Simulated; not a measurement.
# What Rb3N (model cell, started as BiF3 type) distorts into, part 3 of 3

Aim: this structure of Rb3N (model cell, started as BiF3 type) is to be tested for unstable modes, and one is followed downhill.

DFT PBEsol, scalar-relativistic, plane waves, PAW.

So far. Step 4 (The mode frozen in, largest atomic shift 0.6 Å): The run ends at a pressure of 0.98 GPa, with forces up to 0.14 eV/Å. Step 5 (Energy along the mode, all amplitudes (two of the runs …): The lowest of the steps tried is the last one, at 0.6 Å, 7.38 meV/atom below the parent; the bottom of the well need not coincide with a step.

The structure was built from a prototype and need not be the compound's stable phase.

### 7. Modes of the new phase

A relaxed structure may still be a saddle point, so its zone-centre modes are computed. No field response is asked, since the mesh shows no gap.

input.yaml reads:

```yaml
crystal:
  lattice:
    - [0.0, 5.4033206742, 5.4033206742]
    - [6.2783805021, 1.3473665989, 4.0559540754]
    - [6.2783805021, 4.0559540754, 1.3473665989]
  atoms:
    - { symbol: "N", position: [-0.1495914196, 0.0, 0.0] }
    - { symbol: Rb, position: [0.1273640303, 0.3591188587, 0.3591188587] }
    - { symbol: Rb, position: [0.8456017478, 0.6408811413, 0.6408811413] }
    - { symbol: Rb, position: [0.582886697, 0.5, 0.5] }
kpoints:
  mp_grid: { grid: [8, 8, 8] }
hamiltonian:
  xc: pbesol
scf:
  occupations: { method: methfessel_paxton, width: 0.15 }
output:
  eigenvalues: true
phonons:
  method: dfpt
```

The run is started by

```bash
> dft run input.yaml --threads 4 --pin off --max-ram 7168MiB --backend cpu --events-out ev --progress --plain --runs-dir out
```

Numbers of over 12 decimals in the logs are rounded to 6 here.

The log of the run:

```text
[...]
Crystal: 4 atoms, lattice volume = 183.773 Å³
Basis set: ecut = 420 eV, 3623 PW (Γ), exchange–correlation on 108×108×108 points (8 copies of the dense FFT grid, shifted against one another)
Bands: 20, of which v1, the nominal top of the filled ones, is band 16 counted from 1 (15 counted from 0)
Symmetry: 4 space group operations
k-points: 260 of 512 (irreducible under 1 space group operation, time reversal used)
[...]
SCF iter   1: F=—  HF=-10027.455929 eV  |F-HF|=—  |Δ(HF+E_count)|=         —  Δρ=1.27e-2  dr2=4.94e-1  ethr=1.77e-3  ⟨swp⟩=8.0  Hψ=27288  notcnv=0
[...]
SCF iter  13: F=-10027.415131 eV  HF=-10027.415131 eV  |F-HF|=5.46e-12  |Δ(HF+E_count)|=    0.00e0  S|Δr|=    0.00e0  Δρ=2.18e-8  dr2=2.60e-12  ethr=1.00e-12  ⟨swp⟩=6.0  Hψ=23879  notcnv=0
SCF 1 converged in 13 iterations: F = -10027.415131 eV  dr2 = 2.60e-12
[...]
DFPT response loops at Γ: preconditioner auto → Kerker (q_TF=auto, 2.039 Å⁻¹) (partly filled bands, converged f_vac=0.055); β = 1.00, the filter's whole step (`scf.mixing.beta` (0.50) is not read by the response loops under this deck's `scf.mixing.preconditioner`; to damp them name `kerker` or `kerker_dos`, under which they read `scf.mixing.beta`, and type it under 1.00, their step now; both keys bind the ground state too); Broyden in place of MSR1
SCF converged after 13 iterations
[...]
Free energy (F): -10027.415131 eV
[...]
Internal energy: -10027.429332 eV  (E = F + TS)
E sigma→0 (E₀):  -10027.418682 eV
Entropy (-TS):   0.014201 eV (3.550 meV/atom)
Fermi energy:    3.410593 eV
[...]
--- Band table (eV; the first three rows and the last of 260) ---
  k-point 0: bands = [... 12 lower, -6.6052, 2.3870, 2.9897, 2.9938, 3.4306, 5.0305, 5.5250, 5.5664]
  k-point 1: bands = [... 12 lower, -6.5553, 2.4378, 3.0607, 3.0811, 3.5001, 5.0680, 5.5999, 5.7181]
  k-point 2: bands = [... 12 lower, -6.5309, 2.6048, 3.1585, 3.1816, 3.7407, 5.2149, 5.8666, 6.1241]
  k-point 259: bands = [... 12 lower, -6.5867, 2.4075, 2.8118, 3.4312, 3.6965, 4.0383, 5.3569, 5.8264]
--- Phonons (Γ-DFPT): 6 representative perturbations + reference, on 260 of 512 k-points (Σ response iterations 23) ---
  k mesh reduced under 1 symmetry operation, with k and −k counted as one. Each operation leaves every solved perturbation unchanged. A smaller set is not used because it would not reduce the number of displacements times k-points to solve
  ASR residual: 2.502e-5 → 0.000e0 eV/Å²; symmetrization residual: 1.427e-6 eV/Å²
  ASR residual per site (eV/Å²): 2.50e-5 5.60e-6 5.60e-6 8.54e-6
[...]
non-analytic LO–TO correction: not included (Born effective charges unavailable; polar crystals: no LO–TO splitting at Γ)
```

It took 2.5 min on 4 threads of Intel Xeon 6975P-C (Granite Rapids), shared host; peak memory 3.2 GiB.

Numbers from this step:

```
sum-rule residual before enforcement                    : 2.50e-5 eV/Å²
point group                                             : mm2
highest optical mode at the zone centre (no LO-TO term) : 267.4 cm⁻¹
lowest optical zone-centre mode                         : 27.97 cm⁻¹
```

Patterns of degenerate modes are one choice out of their space. The modes at Γ (shares of kinetic energy by element, %):

```csv
mode,frequency (cm⁻¹),symmetry,N %,Rb %
1,0.0,acoustic,5,95
2,0.0,acoustic,5,95
3,0.0,acoustic,5,95
4,28.0,B2,0,100
5,44.8,B1,0,100
6,46.6,A2,0,100
7,78.3,A1,3,97
8,79.4,B2,3,97
9,116.4,A1,0,100
10,232.5,B1,95,5
11,262.6,B2,92,8
12,267.4,A1,92,8
```

Displacements in mode 4 (28.0 cm⁻¹), the largest set to 1:
```
N1   0.00  0.00  0.00
Rb2 -0.50 -0.62 -0.62
Rb3 -0.50  0.62  0.62
Rb4  1.00  0.00  0.00
```

Displacements in mode 8 (79.4 cm⁻¹), the largest set to 1:
```
N1  -0.68  0.00  0.00
Rb2 -0.44  0.58  0.58
Rb3 -0.44 -0.58 -0.58
Rb4  1.00  0.00  0.00
```

Before it was imposed, the acoustic sum rule was missed by 2.5e-5 eV/Å². Small misses are needed for a sound result but don't prove that mesh and cutoff are converged. The lowest optical mode is real, 28.0 cm⁻¹.

### 8. The phases reached

The phases reached along the modes that were followed are set side by side.

Energies are those of the first relaxation, on the mesh of the frozen mode; space group, volume and gap are those of the last relaxation. Phases, by row:

```csv
mode frozen in,space group,energy from parent (meV/atom),volume (Å³/atom),gap on mesh (eV),lowest zone-centre optical mode (cm⁻¹),largest shift (Å)
parent,Fm-3m,0,27.1,0,–,–
"q = (0, -0.5, -0.5), 90i cm⁻¹",Pmmn,-300.4,43.91,0,11.1,1.416
"q = (0, -0.5, -0.5), 90i cm⁻¹",Cmmm,-288.9,47.67,0,16.6,1.97
"q = (0, -0.5, -0.5), 90i cm⁻¹",P2_1/m,-302.5,43.17,0,11.3,1.502
"q = (0, 0, 0), 85i cm⁻¹",I4mm,-209,56.83,0,12.1,3.535
"q = (0, 0, 0), 85i cm⁻¹",R3m,-210.1,43.47,0,38.3,2.786
"q = (0, 0, 0), 85i cm⁻¹",Imm2,-296.2,45.94,0,28,1.372
```

### 9. What came out

| Quantity | Value |
| --- | --- |
| unstable mode of the parent | q = (0, 0, 0), 85i cm⁻¹ |
| depth at the lowest point sampled | 7.38 meV/atom |
| largest atomic shift at that point | 0.6 Å |
| space group reached (within 0.01 Å) | Imm2 |
| energy gained over the parent (first relaxation, on the mesh of the frozen mode) | 296 meV/atom |
| volume per atom, phase reached | 45.9 Å³ |
| lowest optical zone-centre mode, phase reached | 28.0 cm⁻¹ |
| highest optical mode at the zone centre (no LO-TO term), phase reached | 267 cm⁻¹ |

Along this mode the structure falls into Imm2, 296 meV/atom below the parent. At the parent's cell the well is 7.382 meV/atom deep on the steps tried, with its lowest point at a shift of 0.6 Å. That is the last step tried, so the steps alone don't bracket the bottom of the well. Relaxing atoms and cell changes the gain by +288.80 meV/atom against the lowest step (energies at zero smearing). Most of the total comes from this relaxation. The new phase has no imaginary mode at the zone centre of its cell; other wavevectors were not checked. Of the 6 patterns followed to their end from this parent, this one ends 6.35 meV/atom above the lowest, P2_1/m. Each path keeps the symmetry of its pattern, so a lower phase may lie along a pattern not tried. With no gap, or one that is small against the smearing, the frequencies hang on the k mesh and the smearing, most of all near Kohn anomalies. The program warns that the interpolation holds no quadrupole term, so branches close to Γ can be off in this crystal. The volume moved by more than a tenth on the k mesh of the start, so the energy gain is rough. A phonon run warned that its eigensolver left some bands unconverged in a pass. The starting cell was built on a prototype and not taken from a measurement, so the phase need not exist.

[Logs are printed without paths, hosts, clocks, repeated set-up lines and the standing remarks that a program may print on its own settings, such as how far it seeks lower states.]

[Hosts, paths, dates, database ids (printed as entryN), source tags and the programs' standing remarks are cut or masked in the printed files.]
